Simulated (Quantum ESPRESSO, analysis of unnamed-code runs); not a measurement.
# AlP (F-43m):C_P (−1), modes by finite differences (Quantum ESPRESSO)

Aim: the highest vibrational modes at C_P in AlP (F-43m), charge −1, from forces under small displacements. Model: a cell of 54 host atoms with 1 P taken out and 1 C put in.

Program: Quantum ESPRESSO 7.5. Level of theory: Quantum ESPRESSO plane-wave DFT, LDA, GBRV 1.5 LDA potentials; relaxation and finite-displacement force constants of a defect supercell. Results are calculated unless marked as measured.

### Step 1. The starting structure

The cell holds 54 atoms: 27 Al, 26 P and 1 C. Its edges and angles: a = 11.524 Å, b = 11.524 Å, c = 11.524 Å, α = 60.0°, β = 60.0°, γ = 60.0°. It derives from AlP. Nearest the centre at fractional (0.083, 0.750, 0.750): C18 at 0.02 Å, Al17 at 2.33 Å, Al5 at 2.36 Å, Al35 at 2.36 Å, Al13 at 2.36 Å, P8 at 3.82 Å, P42 at 3.83 Å, P50 at 3.84 Å. The cell carries charge −1.

The host's cell was relaxed beforehand at this level; the supercell's shortest repeat is 11.5 Å, and it is sampled at the zone centre.

### Step 2. Relaxation

Harmonic modes want a structure without forces; the start is slightly displaced and has no symmetry.

pw.in reads:

```
&CONTROL
  calculation = 'relax'
  prefix = 'pwscf'
  outdir = './tmp'
  pseudo_dir = './pseudo'
  tprnfor = .true.
  disk_io = 'low'
  nstep = 90
  forc_conv_thr = 0.00047
  etot_conv_thr = 0.0001
/
&SYSTEM
  ibrav = 0
  nat = 54
  ntyp = 3
  ecutwfc = 45
  ecutrho = 360
  nbnd = 116
  occupations = 'smearing'
  smearing = 'fd'
  degauss = 0.00073499
  tot_charge = -1
  nosym = .true.
/
&ELECTRONS
  conv_thr = 5d-08
  electron_maxstep = 100
  mixing_beta = 0.5
/
&IONS
  ion_dynamics = 'bfgs'
/
ATOMIC_SPECIES
Al    26.9815 al_lda_v1.uspp.F.UPF
P     30.9738 p_lda_v1.5.uspp.F.UPF
C     12.0110 c_lda_v1.2.uspp.F.UPF
CELL_PARAMETERS angstrom
   0.0000000000    8.1484951899    8.1484951899
   8.1484951899    0.0000000000    8.1484951899
   8.1484951899    8.1484951899    0.0000000000
ATOMIC_POSITIONS crystal
Al     0.0000215170   -0.0005261584    0.0005284229
P      0.0828218351    0.0820193782    0.0830078597
Al     0.0007251631   -0.0016312320    0.3350752795
P      0.0846837704    0.0826398649    0.4162179459
Al    -0.0009803658    0.0009265181    0.6659341983
P      0.0810349333    0.0847893402    0.7498239286
Al    -0.0011321569    0.3310751679   -0.0012416637
P      0.0826328135    0.4178665382    0.0817006988
Al    -0.0026327945    0.3313331993    0.3356220196
P      0.0838888049    0.4163197778    0.4160219131
Al     0.0000679850    0.3314640604    0.6657192188
P      0.0843109996    0.4142024658    0.7509752685
Al     0.0003067847    0.6652855724    0.0013212273
P      0.0835965241    0.7498542206    0.0832734883
Al     0.0024483227    0.6667197078    0.3310251719
P      0.0856581933    0.7478948506    0.4159237847
Al     0.0031332288    0.6649366289    0.6672158660
C      0.0850365571    0.7493583642    0.7484339480
Al     0.3340744288   -0.0008635426    0.0005160267
P      0.4167546701    0.0820015501    0.0858934064
Al     0.3328370658    0.0007305471    0.3329767300
P      0.4170455989    0.0825932376    0.4152213383
Al     0.3323419819   -0.0014450391    0.6697661779
P      0.4161596338    0.0801726587    0.7516978725
Al     0.3348270735    0.3341535449   -0.0016728289
P      0.4153917136    0.4172631339    0.0840059419
Al     0.3345719361    0.3313068091    0.3348992902
P      0.4171595482    0.4159514672    0.4168228419
Al     0.3324789077    0.3341665499    0.6654702833
P      0.4187493802    0.4157861785    0.7500639303
Al     0.3336579225    0.6657164352    0.0009057871
P      0.4162302577    0.7515103172    0.0837598027
Al     0.3332867319    0.6636055701    0.3340181140
P      0.4174314623    0.7475785900    0.4153413807
Al     0.3344829143    0.6639860242    0.6696493026
P      0.4178837879    0.7496904328    0.7491609927
Al     0.6672860498    0.0006737323   -0.0009984660
P      0.7484971782    0.0846903957    0.0829333329
Al     0.6659027842    0.0012422023    0.3321560882
P      0.7518617877    0.0818263582    0.4165942892
Al     0.6659313057    0.0005170203    0.6663140445
P      0.7511313549    0.0828699051    0.7467859155
Al     0.6677979299    0.3289878021    0.0004271997
P      0.7492422732    0.4188583842    0.0825346433
Al     0.6662813464    0.3360181250    0.3308896007
P      0.7483603460    0.4178020872    0.4181851849
Al     0.6669274216    0.3350948906    0.6646108214
P      0.7497224074    0.4154839349    0.7501833597
Al     0.6672239020    0.6684234831   -0.0029093110
P      0.7510431378    0.7489813905    0.0840682937
Al     0.6664894749    0.6658125679    0.3329091528
P      0.7493712204    0.7500766745    0.4166046435
Al     0.6687153145    0.6676628587    0.6631327521
P      0.7499580896    0.7506628711    0.7481015022
K_POINTS gamma
```

On the command line:

```sh
$ OMP_NUM_THREADS=1 mpirun -n 4 pw.x -in pw.in > pw.out
```

What it wrote:

```text
[shortened: banners, details of potentials and solvers, and blank lines are left out]
     gamma-point specific algorithms are used
     bravais-lattice index     =            0
     lattice parameter (alat)  =      21.7767  a.u.
     unit-cell volume          =    7302.2860 (a.u.)^3
     number of atoms/cell      =           54
     number of atomic types    =            3
     number of electrons       =       216.00
     number of Kohn-Sham states=          116
     kinetic-energy cutoff     =      45.0000  Ry
     charge density cutoff     =     360.0000  Ry
     scf convergence threshold =      5.0E-08
     mixing beta               =       0.5000
     number of iterations used =            8  plain     mixing
     energy convergence thresh.=      1.0E-04
     force convergence thresh. =      4.7E-04
     Exchange-correlation= SLA  PZ   NOGX NOGC
                           (   1   1   0   0   0   0   0)
     nstep                     =           90
     crystal axes: (cart. coord. in units of alat)
               a(1) = (   0.000000   0.707107   0.707107 )
               a(2) = (   0.707107   0.000000   0.707107 )
               a(3) = (   0.707107   0.707107   0.000000 )
     PseudoPot. # 1 for Al read from file:
     al_lda_v1.uspp.F.UPF
     Pseudo is Ultrasoft + core correction, Zval =  3.0
[...]
PseudoPot. # 2 for P  read from file:
     p_lda_v1.5.uspp.F.UPF
     Pseudo is Ultrasoft + core correction, Zval =  5.0
[...]
PseudoPot. # 3 for C  read from file:
     c_lda_v1.2.uspp.F.UPF
     Pseudo is Ultrasoft + core correction, Zval =  4.0
     atomic species   valence    mass     pseudopotential
     Al                3.00    26.98150     Al( 1.00)
     P                 5.00    30.97380     P ( 1.00)
     C                 4.00    12.01100     C ( 1.00)
     No symmetry found
     site n.     atom                  positions (alat units)
         1        Al     tau(   1) = (   0.0000016   0.0003889  -0.0003568  )
         2        P      tau(   2) = (   0.1166919   0.1172593   0.1165603  )
         3        Al     tau(   3) = (   0.2357805   0.2374468  -0.0006407  )
         4        P      tau(   4) = (   0.3527457   0.3541910   0.1183157  )
[...]
number of k points=     1  Fermi-Dirac smearing, width (Ry)=  0.0007
                       cart. coord. in units 2pi/alat
        k(    1) = (   0.0000000   0.0000000   0.0000000), wk =   2.0000000
     Dense  grid:   420927 G-vectors     FFT dimensions: ( 135, 135, 135)
     Smooth grid:   148907 G-vectors     FFT dimensions: (  96,  96,  96)
     starting charge     214.9370, renormalised to     216.0000
     Self-consistent Calculation
     iteration #  1     ecut=    45.00 Ry     beta= 0.50
     total energy              =    -595.48064508 Ry
     estimated scf accuracy    <       3.75354140 Ry
     iteration #  2     ecut=    45.00 Ry     beta= 0.50
     total energy              =    -594.30295858 Ry
     estimated scf accuracy    <       9.29885865 Ry
     iteration #  3     ecut=    45.00 Ry     beta= 0.50
     total energy              =    -596.32947127 Ry
     estimated scf accuracy    <       1.60873787 Ry
[...]
c_bands:  1 eigenvalues not converged
[...]
c_bands:  1 eigenvalues not converged
[...]
estimated scf accuracy    <       0.00000541 Ry
[... 128 further cycles ...]
     iteration #  5     ecut=    45.00 Ry     beta= 0.50
     total energy              =    -596.52327573 Ry
     estimated scf accuracy    <          9.3E-09 Ry
     iteration #  6     ecut=    45.00 Ry     beta= 0.50
     total energy              =    -596.52327573 Ry
     estimated scf accuracy    <          2.0E-09 Ry
     iteration #  7     ecut=    45.00 Ry     beta= 0.50
     End of self-consistent calculation
          k = 0.0000 0.0000 0.0000 ( 18655 PWs)   bands (ev):
    -6.6027  -5.5336  -5.4946  -5.4945  -5.4944  -5.4472  -5.4263  -5.4261
    -5.4258  -5.0874  -5.0733  -5.0732  -5.0727  -5.0305  -5.0304  -4.3634
    -4.3627  -4.3618  -4.3388  -4.3386  -4.3380  -4.3028  -4.3021  -4.2847
    -4.2516  -4.2510  -4.2506  -0.0736  -0.0727  -0.0723  -0.0713  -0.0703
[...]
the Fermi energy is     5.8472 ev
!    total energy              =    -596.52327573 Ry
     estimated scf accuracy    <          1.8E-10 Ry
     smearing contrib. (-TS)   =       0.00000000 Ry
     internal energy E=F+TS    =    -596.52327573 Ry
     The total energy is F=E-TS. E is the sum of the following terms:
     one-electron contribution =      92.65303971 Ry
     hartree contribution      =      52.67838020 Ry
     xc contribution           =    -273.58286457 Ry
     ewald contribution        =    -468.27183107 Ry
     convergence has been achieved in   7 iterations
     Forces acting on atoms (cartesian axes, Ry/au):
     atom    1 type  1   force =     0.00005747   -0.00002404    0.00008305
     atom    2 type  2   force =    -0.00029497    0.00030191    0.00036239
     atom    3 type  1   force =     0.00001985   -0.00004812    0.00006524
     atom    4 type  2   force =    -0.00011884   -0.00010540    0.00020066
[...]
Total force =     0.001934     Total SCF correction =     0.000026
     Energy error            =      9.6E-06 Ry
     Gradient error          =      5.1E-04 Ry/Bohr
     number of scf cycles    =  17
     number of bfgs steps    =  16
     energy             old  =    -596.5232661029 Ry
     energy             new  =    -596.5232757304 Ry
     CASE: energy            _new < energy            _old
     new trust radius        =       0.0021118692 bohr
     new conv_thr            =       0.0000000005 Ry
ATOMIC_POSITIONS (crystal)
Al               0.0021238479       -0.0019530551       -0.0015412913
P                0.0831241505        0.0829339049        0.0833026415
Al               0.0022117284       -0.0020755960        0.3340366256
P                0.0822524121        0.0786735051        0.4230157821
[...]
Self-consistent Calculation
     iteration #  1     ecut=    45.00 Ry     beta= 0.50
     total energy              =    -596.52328184 Ry
     estimated scf accuracy    <       0.00000387 Ry
     iteration #  2     ecut=    45.00 Ry     beta= 0.50
     total energy              =    -596.52328252 Ry
     estimated scf accuracy    <       0.00000111 Ry
     iteration #  3     ecut=    45.00 Ry     beta= 0.50
     total energy              =    -596.52328274 Ry
     estimated scf accuracy    <       0.00000015 Ry
[...]
estimated scf accuracy    <       0.00000003 Ry
     iteration #  5     ecut=    45.00 Ry     beta= 0.50
     total energy              =    -596.52328281 Ry
     estimated scf accuracy    <          4.7E-09 Ry
     iteration #  6     ecut=    45.00 Ry     beta= 0.50
     total energy              =    -596.52328281 Ry
     estimated scf accuracy    <          1.6E-09 Ry
     iteration #  7     ecut=    45.00 Ry     beta= 0.50
     End of self-consistent calculation
          k = 0.0000 0.0000 0.0000 ( 18655 PWs)   bands (ev):
    -6.6027  -5.5339  -5.4945  -5.4944  -5.4943  -5.4482  -5.4260  -5.4259
    -5.4257  -5.0884  -5.0729  -5.0728  -5.0726  -5.0303  -5.0303  -4.3638
    -4.3632  -4.3626  -4.3383  -4.3382  -4.3376  -4.3029  -4.3023  -4.2856
    -4.2512  -4.2506  -4.2504  -0.0733  -0.0725  -0.0723  -0.0709  -0.0700
[...]
the Fermi energy is     5.8470 ev
!    total energy              =    -596.52328281 Ry
     estimated scf accuracy    <          9.9E-11 Ry
     smearing contrib. (-TS)   =       0.00000000 Ry
     internal energy E=F+TS    =    -596.52328281 Ry
     The total energy is F=E-TS. E is the sum of the following terms:
     one-electron contribution =      92.65154933 Ry
     hartree contribution      =      52.67907652 Ry
     xc contribution           =    -273.58306531 Ry
     ewald contribution        =    -468.27084335 Ry
     convergence has been achieved in   7 iterations
     Forces acting on atoms (cartesian axes, Ry/au):
     atom    1 type  1   force =     0.00001244   -0.00008357    0.00003884
     atom    2 type  2   force =    -0.00011239    0.00019384    0.00016444
     atom    3 type  1   force =    -0.00004138   -0.00000173    0.00005847
     atom    4 type  2   force =    -0.00004085   -0.00005962    0.00018109
[...]
Total force =     0.001535     Total SCF correction =     0.000017
     Energy error            =      7.1E-06 Ry
     Gradient error          =      4.1E-04 Ry/Bohr
     bfgs converged in  18 scf cycles and  17 bfgs steps
     (criteria: energy <  1.0E-04 Ry, force <  4.7E-04 Ry/Bohr)
     End of BFGS Geometry Optimization
     Final energy             =    -596.5232828114 Ry
Begin final coordinates
ATOMIC_POSITIONS (crystal)
Al               0.0021238479       -0.0019530551       -0.0015412913
P                0.0831241505        0.0829339049        0.0833026415
Al               0.0022117284       -0.0020755960        0.3340366256
P                0.0822524121        0.0786735051        0.4230157821
[...]
End final coordinates
   JOB DONE.
```

The job ended after 10 min (4 MPI ranks of Arm Neoverse V1, shared host; peak memory 2.3 GiB).

Relaxation path:

| step | energy less that of the first step (eV) |
| --- | --- |
| 0 | 0.0000 |
| 1 | -0.9304 |
| 2 | -1.7214 |
| 3 | -2.4902 |
| 4 | -2.7125 |
| 5 | -2.7715 |
| 6 | -2.8281 |
| 7 | -2.8483 |
| 8 | -2.8513 |
| 9 | -2.8538 |
| 10 | -2.8544 |
| 11 | -2.8546 |
| 12 | -2.8549 |
| 13 | -2.8552 |
| 14 | -2.8555 |
| 15 | -2.8557 |
| 16 | -2.8558 |
| 17 | -2.8559 |

The atoms that moved most (Å):

| atom | dx | dy | dz | length |
| --- | --- | --- | --- | --- |
| Al13 | -0.206 | -0.213 | 0.208 | 0.363 |
| Al5 | -0.208 | 0.215 | -0.203 | 0.362 |
| Al35 | 0.192 | -0.232 | -0.190 | 0.356 |
| Al17 | 0.202 | 0.171 | 0.187 | 0.324 |
| P12 | 0.048 | -0.036 | 0.051 | 0.079 |
| P34 | 0.067 | 0.028 | -0.030 | 0.078 |
| P30 | 0.044 | -0.059 | 0.007 | 0.074 |
| P6 | -0.059 | 0.001 | -0.039 | 0.071 |

From the first step to the last the energy fell by 2.856 eV, and the largest move was 0.36 Å (Al13 and 2 other atoms alike).

### Step 3. Displaced atoms

Forces at +u and −u give one row of force constants by a central difference; the threshold is tighter, since small differences of forces are read.

5 atoms, the light atom and those nearest to it (Al5, Al13, Al17, C18 and Al35) are moved by ±0.015 Å along x, y and z, one at a time: 30 runs. The first:

pw.in reads:

```
&CONTROL
  calculation = 'scf'
  prefix = 'pwscf'
  outdir = './tmp'
  pseudo_dir = './pseudo'
  tprnfor = .true.
  disk_io = 'low'
/
&SYSTEM
  ibrav = 0
  nat = 54
  ntyp = 3
  ecutwfc = 45
  ecutrho = 360
  nbnd = 116
  occupations = 'smearing'
  smearing = 'fd'
  degauss = 0.00073499
  tot_charge = -1
  nosym = .true.
/
&ELECTRONS
  conv_thr = 1d-09
  electron_maxstep = 100
  mixing_beta = 0.5
  startingpot = 'file'
  startingwfc = 'file'
/
ATOMIC_SPECIES
Al    26.9815 al_lda_v1.uspp.F.UPF
P     30.9738 p_lda_v1.5.uspp.F.UPF
C     12.0110 c_lda_v1.2.uspp.F.UPF
CELL_PARAMETERS angstrom
   0.0000000000    8.1484951899    8.1484951899
   8.1484951899    0.0000000000    8.1484951899
   8.1484951899    8.1484951899    0.0000000000
ATOMIC_POSITIONS crystal
Al     0.0021238479   -0.0019530551   -0.0015412913
P      0.0831241505    0.0829339049    0.0833026415
[... 2 atom lines left out ...]
Al     0.0116140194   -0.0366086630    0.6797644576
P      0.0823010908    0.0787188488    0.7486991490
[... 6 atom lines left out ...]
Al     0.0126523907    0.6784801983   -0.0372053218
[... 3 atom lines left out ...]
Al     0.0126697816    0.6783708056    0.6786153383
C      0.0837011019    0.7493751817    0.7496960480
[... 16 atom lines left out ...]
Al     0.2968085163    0.6783424961    0.6787949133
[... 18 atom lines left out ...]
P      0.7567859085    0.7484796396    0.7482619494
K_POINTS gamma
```

What it wrote:

```text
[shortened: banners, details of potentials and solvers, and blank lines are left out]
[banner, memory and clock lines left out]
     gamma-point specific algorithms are used
     bravais-lattice index     =            0
     lattice parameter (alat)  =      21.7767  a.u.
     unit-cell volume          =    7302.2860 (a.u.)^3
     number of atoms/cell      =           54
     number of atomic types    =            3
     number of electrons       =       216.00
     number of Kohn-Sham states=          116
     kinetic-energy cutoff     =      45.0000  Ry
     charge density cutoff     =     360.0000  Ry
     scf convergence threshold =      1.0E-09
     mixing beta               =       0.5000
     number of iterations used =            8  plain     mixing
     Exchange-correlation= SLA  PZ   NOGX NOGC
                           (   1   1   0   0   0   0   0)
     crystal axes: (cart. coord. in units of alat)
               a(1) = (   0.000000   0.707107   0.707107 )
[...]
The initial density is read from file :
     ./tmp/pwscf.save/charge-density
     Self-consistent Calculation
     iteration #  1     ecut=    45.00 Ry     beta= 0.50
     total energy              =    -596.52281232 Ry
     estimated scf accuracy    <       0.00106496 Ry
     iteration #  2     ecut=    45.00 Ry     beta= 0.50
[...]
total energy              =    -596.52319949 Ry
     estimated scf accuracy    <          1.5E-09 Ry
     iteration # 10     ecut=    45.00 Ry     beta= 0.50
[...]
k = 0.0000 0.0000 0.0000 ( 18655 PWs)   bands (ev):
    -6.6029  -5.5345  -5.4969  -5.4956  -5.4927  -5.4443  -5.4288  -5.4271
[...]
the Fermi energy is     5.8489 ev
!    total energy              =    -596.52319949 Ry
     estimated scf accuracy    <          1.0E-10 Ry
[...]
convergence has been achieved in  10 iterations
     Forces acting on atoms (cartesian axes, Ry/au):
     atom    1 type  1   force =     0.00023708    0.00019594   -0.00008997
[...]
Total force =     0.007354     Total SCF correction =     0.000021
```

Run time: 38 s. Hardware: 4 MPI ranks; peak memory 2.1 GiB; 2.5 min of CPU time.

Force on C18 when it is itself moved (eV/Å):

| move | Fx | Fy | Fz |
| --- | --- | --- | --- |
| −x | 0.2174 | 0.0018 | 0.0004 |
| +x | -0.2100 | 0.0018 | 0.0004 |
| −y | 0.0037 | 0.2155 | 0.0005 |
| +y | 0.0037 | -0.2119 | 0.0003 |
| −z | 0.0037 | 0.0019 | 0.2139 |
| +z | 0.0036 | 0.0017 | -0.2130 |

The 30 runs took 19 min together.

### Step 4. The modes

The force constants among the moved atoms are symmetrised, corrected on the diagonal by the sum over all atoms, weighted by the masses and diagonalised.

Frequencies (cm⁻¹): 233, 233, 233, 282, 283, 283, 325, 325, 329, 329, 329, 419, 615, 615, 615.

The highest, neighbours within 1.3 cm⁻¹ together:

| mode (cm⁻¹) | modes | mostly on | share |
| --- | --- | --- | --- |
| 615 | 3 | C18 | 0.83 |
| 419 | 1 | 4 Al atoms | 1.00 |
| 329 | 3 | 4 Al atoms | 0.99 |
| 325 | 2 | 4 Al atoms | 1.00 |
| 283 | 3 | 4 Al atoms | 1.00 |

With one mass changed (modes that lie mostly on that atom and can be followed):

| atom | new mass (u) | mode (cm⁻¹) | with the new mass (cm⁻¹) | old over new |
| --- | --- | --- | --- | --- |
| C18 | 13.003 | 615 | 596 | 1.033 |
| C18 | 13.003 | 615 | 596 | 1.033 |
| C18 | 13.003 | 615 | 595 | 1.033 |

### Step 5. Summary of results

| Item | Value |
| --- | --- |
| atoms displaced | 5 |
| highest modes | 615 (3 modes), 419, 329 (3 modes), 325 (2 modes) cm⁻¹ |
| highest mode lies on | C18, share 0.83 |

The highest mode lies at 615 cm⁻¹, with a share of 0.83 on C18. In the relaxed cell the nearest neighbours of C18 are Al5 at 2.01 Å, Al13 at 2.01 Å and Al35 at 2.01 Å. A mass of 13.00 u on C18 moves the 615 cm⁻¹ mode to 596 cm⁻¹, a ratio of 1.033 against 1.040 for the atom alone on a fixed wall. The host's spectrum isn't part of this session; modes inside it are discrete here only because the other atoms are held. The runs told in this session's steps took 29 min of wall time together, on 4 MPI ranks. Limits: harmonic modes at zero temperature, one cell at the zone centre, and LDA's own bond lengths, which move frequencies by a few per cent; hydrogen in a bridge or a short hydrogen bond is strongly anharmonic, and modes on the outer displaced atoms depend on the cut.

[Logs are printed without paths, hosts, clocks, repeated set-up lines and the standing remarks that a program may print on its own settings, such as how far it seeks lower states.]

[Hosts, paths, dates, database ids (printed as entryN), source tags and the programs' standing remarks are cut or masked in the printed files.]
